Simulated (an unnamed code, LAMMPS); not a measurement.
# Glassy 40SiO2-28Al2O3-16Li2O-16SrO (mol %) (85 atoms): cost and accuracy of settings, part 2 of 2

One fixed geometry of glassy 40SiO2-28Al2O3-16Li2O-16SrO (mol %) (85 atoms) is solved on a ladder of settings. A setting counts as converged where the r.m.s. difference of forces stays under 1 % of the r.m.s. force.

unnamed code; Kohn-Sham DFT, PBE, PAW (set soft_2), plane waves.

The cell: 10 Si, 14 Al, 8 Li, 4 Sr and 49 O. The quench rate of 6 K/ps far exceeds what a furnace or splat quench reaches. The network of bonds at the start is that of the classical potential that made the cell. Only the Γ point is sampled, in a cell whose shortest periodic width is 11 Å.

So far, density (g/cm³): step 9 (what the reference run shows) 2.64.

## 10. Local order

Bonds and neighbours are counted at the geometry of the runs.

Density 2.64 g/cm³, 13.67 Å³ an atom.

g(r), total and by pair (bins of 0.2 Å):

| r (Å) | total | O-O | O-Al | O-Si | O-Li | O-Sr | Al-Al |
| --- | --- | --- | --- | --- | --- | --- | --- |
| 1.50 | 0.78 | 0.00 | 0.00 | 5.75 | 0.00 | 0.00 | 0.00 |
| 1.70 | 3.21 | 0.00 | 10.62 | 8.80 | 0.00 | 0.00 | 0.00 |
| 1.90 | 0.57 | 0.00 | 1.57 | 0.00 | 2.45 | 0.00 | 0.00 |
| 2.10 | 0.42 | 0.00 | 0.00 | 0.00 | 3.89 | 0.00 | 0.00 |
| 2.30 | 0.12 | 0.00 | 0.00 | 0.00 | 1.14 | 0.00 | 0.00 |
| 2.50 | 0.61 | 1.24 | 0.20 | 0.00 | 0.18 | 2.18 | 0.00 |
| 2.70 | 1.69 | 3.83 | 0.09 | 0.00 | 1.09 | 2.57 | 0.69 |
| 2.90 | 0.95 | 1.71 | 0.24 | 0.00 | 0.15 | 1.98 | 3.35 |
| 3.10 | 1.08 | 1.05 | 0.27 | 0.09 | 0.74 | 0.99 | 3.00 |
| 3.30 | 1.04 | 1.02 | 0.50 | 0.52 | 0.86 | 0.43 | 3.52 |
| 3.50 | 0.70 | 0.32 | 1.15 | 0.70 | 0.59 | 0.96 | 0.40 |
| 3.70 | 0.90 | 0.70 | 1.47 | 0.95 | 1.04 | 0.51 | 0.70 |
| 3.90 | 0.95 | 0.81 | 1.20 | 1.44 | 1.01 | 0.46 | 0.00 |
| 4.10 | 1.13 | 0.60 | 1.40 | 2.13 | 1.46 | 0.71 | 0.28 |
| 4.30 | 1.33 | 0.70 | 2.08 | 2.00 | 1.60 | 2.18 | 0.53 |
| 4.50 | 0.96 | 0.78 | 1.17 | 1.30 | 1.06 | 0.71 | 1.16 |
| 4.70 | 0.88 | 0.94 | 0.76 | 1.07 | 1.29 | 0.96 | 0.43 |
| 4.90 | 1.05 | 1.32 | 0.81 | 0.55 | 0.88 | 2.08 | 1.00 |
| 5.10 | 0.96 | 1.27 | 0.68 | 0.73 | 0.68 | 0.81 | 0.36 |

Bonds by pair of elements; cutoffs follow the first minimum of g(r), held within bounds set by covalent radii, and pairs that aren't listed don't count as bonded:

| pair A-B | cutoff (Å) | bonds | mean length (Å) | spread (Å) | shortest (Å) | B about A | A about B |
| --- | --- | --- | --- | --- | --- | --- | --- |
| O-Al | 2.27 | 56 | 1.76 | 0.05 | 1.65 | 1.14 | 4 |
| O-Si | 2.08 | 40 | 1.61 | 0.032 | 1.55 | 0.816 | 4 |
| O-Li | 2.48 | 27 | 2.08 | 0.113 | 1.94 | 0.551 | 3.38 |
| O-Sr | 3.27 | 26 | 2.80 | 0.203 | 2.53 | 0.531 | 6.5 |

How many atoms have how many bonded neighbours:

| element | mean | 2 | 3 | 4 | 5 | 6 | 7 | 8 |
| --- | --- | --- | --- | --- | --- | --- | --- | --- |
| Al | 4 | 0 | 0 | 14 | 0 | 0 | 0 | 0 |
| Li | 3.38 | 0 | 5 | 3 | 0 | 0 | 0 | 0 |
| O | 3.04 | 12 | 25 | 10 | 2 | 0 | 0 | 0 |
| Si | 4 | 0 | 0 | 10 | 0 | 0 | 0 | 0 |
| Sr | 6.5 | 0 | 0 | 0 | 1 | 1 | 1 | 1 |

Bond angles, per cent of each kind in bins of 5°:

| angle (°) | O-Al-O | O-Sr-O | O-Si-O | O-Li-O | Al-O-Li |
| --- | --- | --- | --- | --- | --- |
| 45–50 | 0.0 | 2.7 | 0.0 | 0.0 | 0.0 |
| 50–55 | 0.0 | 5.4 | 0.0 | 0.0 | 0.0 |
| 55–60 | 0.0 | 8.1 | 0.0 | 0.0 | 0.0 |
| 60–65 | 0.0 | 0.0 | 0.0 | 0.0 | 0.0 |
| 65–70 | 0.0 | 6.8 | 0.0 | 0.0 | 0.0 |
| 70–75 | 0.0 | 6.8 | 0.0 | 0.0 | 0.0 |
| 75–80 | 0.0 | 4.0 | 0.0 | 12.1 | 3.9 |
| 80–85 | 1.2 | 2.7 | 0.0 | 3.0 | 19.2 |
| 85–90 | 1.2 | 2.7 | 0.0 | 0.0 | 7.7 |
| 90–95 | 1.2 | 1.4 | 0.0 | 9.1 | 7.7 |
| 95–100 | 8.3 | 9.5 | 0.0 | 9.1 | 3.9 |
| 100–105 | 22.6 | 9.5 | 11.7 | 6.1 | 11.5 |
| 105–110 | 23.8 | 5.4 | 41.7 | 18.2 | 7.7 |
| 110–115 | 19.0 | 2.7 | 35.0 | 6.1 | 11.5 |
| 115–120 | 9.5 | 5.4 | 11.7 | 9.1 | 3.9 |
| 120–125 | 7.1 | 2.7 | 0.0 | 6.1 | 11.5 |
| 125–130 | 4.8 | 2.7 | 0.0 | 6.1 | 3.9 |
| 130–135 | 1.2 | 0.0 | 0.0 | 6.1 | 3.9 |
| 135–140 | 0.0 | 5.4 | 0.0 | 6.1 | 0.0 |
| 140–145 | 0.0 | 4.0 | 0.0 | 0.0 | 0.0 |
| 145–150 | 0.0 | 5.4 | 0.0 | 0.0 | 0.0 |
| 150–155 | 0.0 | 4.0 | 0.0 | 0.0 | 3.9 |
| 155–160 | 0.0 | 0.0 | 0.0 | 3.0 | 0.0 |
| 160–165 | 0.0 | 0.0 | 0.0 | 0.0 | 0.0 |
| 165–170 | 0.0 | 2.7 | 0.0 | 0.0 | 0.0 |

Bond angles (no mean is given where the spread exceeds 20°):

| angle | count | mean (°) | spread (°) |
| --- | --- | --- | --- |
| O-Al-O | 84 | 109 | 8.9 |
| O-Sr-O | 74 | - | - |
| O-Si-O | 60 | 109 | 4.2 |
| O-Li-O | 33 | 109 | 19.1 |
| Al-O-Li | 26 | 104 | 18 |

Oxygen atoms by the number of network formers (Si, P, Ge, B, Al, As, Ga) bound to them:

| network formers bound to O | O atoms | per cent |
| --- | --- | --- |
| 0 | 0 | 0 |
| 1 | 8 | 16.3 |
| 2 | 35 | 71.4 |
| 3 | 6 | 12.2 |

Network units: each former by its oxygen neighbours and how many of them bridge to another former:

| former | O neighbours | bridging O | atoms |
| --- | --- | --- | --- |
| Si | 4 | 3 | 5 |
| Si | 4 | 4 | 5 |
| Al | 4 | 3 | 3 |
| Al | 4 | 4 | 11 |

Bond length by coordination (bonds to H left out):

| element | coordination | atoms | mean bond length (Å) |
| --- | --- | --- | --- |
| Li | 3 | 5 | 2.04 |
| Li | 4 | 3 | 2.13 |
| O | 2 | 12 | 1.67 |
| O | 3 | 25 | 1.94 |
| O | 4 | 10 | 2.10 |
| O | 5 | 2 | 2.24 |
| Sr | 5 | 1 | 2.73 |
| Sr | 6 | 1 | 2.78 |
| Sr | 7 | 1 | 2.81 |
| Sr | 8 | 1 | 2.85 |

Rings of the network by King's shortest-path rule, up to 12 atoms, one path for each pair of neighbours; H, halogens, alkali and alkaline-earth atoms are left out, and the last column divides by all other atoms, bonded or not:

| ring size (atoms) | rings | per network atom |
| --- | --- | --- |
| 4 | 1 | 0.014 |
| 6 | 5 | 0.068 |
| 8 | 5 | 0.068 |
| 10 | 12 | 0.164 |
| 12 | 11 | 0.151 |

For some of the pairs, g(r) has its first main peak near 2.7 Å (O-O), 1.8 Å (O-Al), 1.6 Å (O-Si), 2.0 Å (O-Li) and 2.6 Å (O-Sr). Counting bonds as in the table, all Al atoms have 4, 62 % of Li atoms have 3, 51 % of O atoms have 3 and all Si atoms have 4 bonded neighbours. The O-Al-O angle averages 109° with a spread of 9°. 71 % of the oxygens bridge two formers (Si and Al) and 16 % are non-bridging; 12 % join three. The commonest Al unit has 4 oxygens, 4 of them shared with other formers (11 of 14 atoms). Rings of 10 atoms are the most common (35 % of those counted); sizes run from 4 to 12, where the search stops.

Local excerpt of 13 atoms (numbers count through the whole input) about O46, picked at random; x, y, z are measured from there.

| atom | x | y | z | distance (Å) | bonds | Löwdin charge (e) | Fx | Fy | Fz (eV/Å) |
| --- | --- | --- | --- | --- | --- | --- | --- | --- | --- |
| O46 | 0.00 | 0.00 | 0.00 | 0.00 | 3 | -0.97 | 0.70 | -0.96 | -0.60 |
| Al20 | 0.06 | 1.67 | -0.43 | 1.73 | 4 | 1.29 | -0.18 | -0.49 | 0.16 |
| Al17 | -0.72 | -0.66 | 1.45 | 1.75 | 4 | 1.22 | 0.24 | 0.80 | 0.01 |
| Sr33 | 1.12 | -2.25 | -0.58 | 2.58 | 7 | 1.85 | -0.27 | 0.68 | 0.09 |
| O58 | -0.67 | 2.44 | 0.97 | 2.71 | 4 | -0.98 | -1.18 | 1.25 | -0.01 |
| O40 | 0.13 | 0.31 | 2.75 | 2.77 | 3 | -0.87 | -0.78 | -0.33 | 0.10 |
| O69 | -0.32 | -2.31 | 1.52 | 2.79 | 5 | -1.12 | 0.09 | -1.91 | -0.04 |
| O47 | -0.65 | 1.97 | -1.99 | 2.87 | 3 | -0.90 | 0.47 | 1.46 | -0.03 |
| O80 | 1.65 | 2.33 | -0.56 | 2.91 | 4 | -0.94 | -0.10 | -0.11 | -0.38 |
| O66 | -2.44 | -0.49 | 1.52 | 2.91 | 3 | -0.92 | -0.48 | -0.29 | 0.26 |
| Al19 | 0.04 | 2.11 | 2.51 | 3.28 | 4 | 1.28 | 0.77 | -0.60 | 0.45 |
| Li30 | 2.79 | 1.43 | 1.13 | 3.33 | 4 | 0.85 | -0.01 | -0.05 | 0.30 |
| O44 | 2.81 | -0.40 | 2.23 | 3.61 | 3 | -0.86 | -0.45 | 0.77 | -1.07 |

The column of bonds counts only the pairs O-Al within 2.27 Å, O-Si within 2.08 Å, O-Li within 2.48 Å, O-Sr within 3.27 Å; other neighbours, such as metal atoms beside each other in a compound, aren't counted, and periodic images can show an atom twice.

## 11. Outcome

| Item | Value |
| --- | --- |
| free energy per atom | -677.7898 eV/atom |
| pressure | 3.237 GPa |
| r.m.s. force component | 0.7676 eV/Å |
| gap (highest filled to lowest empty level) | 3.693 eV |
| wall time of the 5 DFT runs | 4.1 min |

Tightening the reference moves its forces by 0.065 % with a cutoff of 500 eV, within the tolerance. No finished run tests a denser k-mesh on its own, so convergence there is open. Among the changes of functional, dispersion, potentials or spin set against this reference, functional LDA moves the forces most, by 149 meV/Å r.m.s. (19 %). The gap changes by +2.35 eV with PBE0.

Filled and empty levels are parted by 3.69 eV (at Γ alone); a semilocal functional tends to put such gaps too low. In a disordered cell it changes from sample to sample, and tail or defect levels can set it. Counting bonds as in the table, all Al atoms have 4, 62 % of Li atoms have 3, 51 % of O atoms have 3 and all Si atoms have 4 bonded neighbours. 71 % of the oxygens bridge two formers (Si and Al) and 16 % are non-bridging; 12 % join three.

Caveats: The geometry was minimised with a classical potential after classical dynamics and isn't relaxed at this level: its force components are 0.77 eV/Å r.m.s. The pressure of 3.2 GPa belongs to a cell and atoms that aren't relaxed at this level.

Wall times in the study that this comes from, which may hold more runs than are used here (Sr4Li8Al14Si10O49, 85 atoms), on shared hosts:

| program | run | level | k-mesh | cutoff | hardware | wall time |
| --- | --- | --- | --- | --- | --- | --- |
| unnamed code | SCF and DOS | PBE | 1×1×1 | 420 eV | 4 threads of Arm Neoverse V2 | 14 s |
| unnamed code | SCF and DOS | PBE | 1×1×1 | 500 eV | 4 threads of Arm Neoverse V2 | 16 s |
| unnamed code | SCF and DOS | PBE0 | 1×1×1 | 420 eV | 4 threads of Arm Neoverse V2 | 3 min |
| unnamed code | SCF and DOS | PBE | 1×1×1 | 600 eV | 4 threads of Arm Neoverse V2 | 20 s |
| unnamed code | SCF and DOS | LDA | 1×1×1 | 420 eV | 4 threads of Arm Neoverse V2 | 12 s |

[Hosts, paths, dates, database ids (printed as entryN), source tags and the programs' standing remarks are cut or masked in the printed files.]
